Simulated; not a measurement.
Computed results, one entry a study.

### Work function of Ni(100): what the settings cost and change

The cell holds 7 atoms: 7 Ni. Its edges and angles: a = 2.489 Å, b = 2.489 Å, c = 28.560 Å, α = 90.0°, β = 90.0°, γ = 90.0°. Vacuum lies along c.

```
method                                     : plane-wave DFT, PBE, built-in PAW (and 6 further levels or steps)
program                                    : unnamed code
settings of one run                        : metal Ni, face 100, setting PBE, built-in PAW (420 eV), starting moments 0.7 0.7 0.7 0.7 0.7 0.7 0.7 μB
cost                                       : 10 runs, 28 min in all on 4 threads of Intel Xeon Platinum 8488C (Sapphire Rapids), shared host (the runs of this entry)
notes                                      : The program’s warnings: xc potential rough in thin density. The ladder’s slabs use the tabulated experimental lattice constant (two decimals; a low-temperature value for the alkali metals).
work function, PBE, built-in PAW (420 eV)    : 4.909 eV
work function, LDA, built-in PAW (420 eV)    : 5.268 eV
work function, RPBE, built-in PAW (420 eV)   : 4.737 eV
work function, r2SCAN, built-in PAW (500 eV) : 4.943 eV
work function, PBE, all layers relaxed     : 4.906 eV
```

PBE on the default files gives 4.91 eV, and the settings tried spread the value from 4.74 to 5.27 eV. At one geometry LDA lies 0.36 eV above PBE.

[Logs are printed without paths, hosts, clocks, repeated set-up lines and the standing remarks that a program may print on its own settings, such as how far it seeks lower states.]

[Hosts, paths, dates, database ids (printed as entryN), source tags and the programs' standing remarks are cut or masked in the printed files.]

[Maps of the electrostatic potential energy from the program leave out the sawtooth potential of an applied field or a dipole correction, so their vacuum need not be flat; planar profiles and work functions include it.]
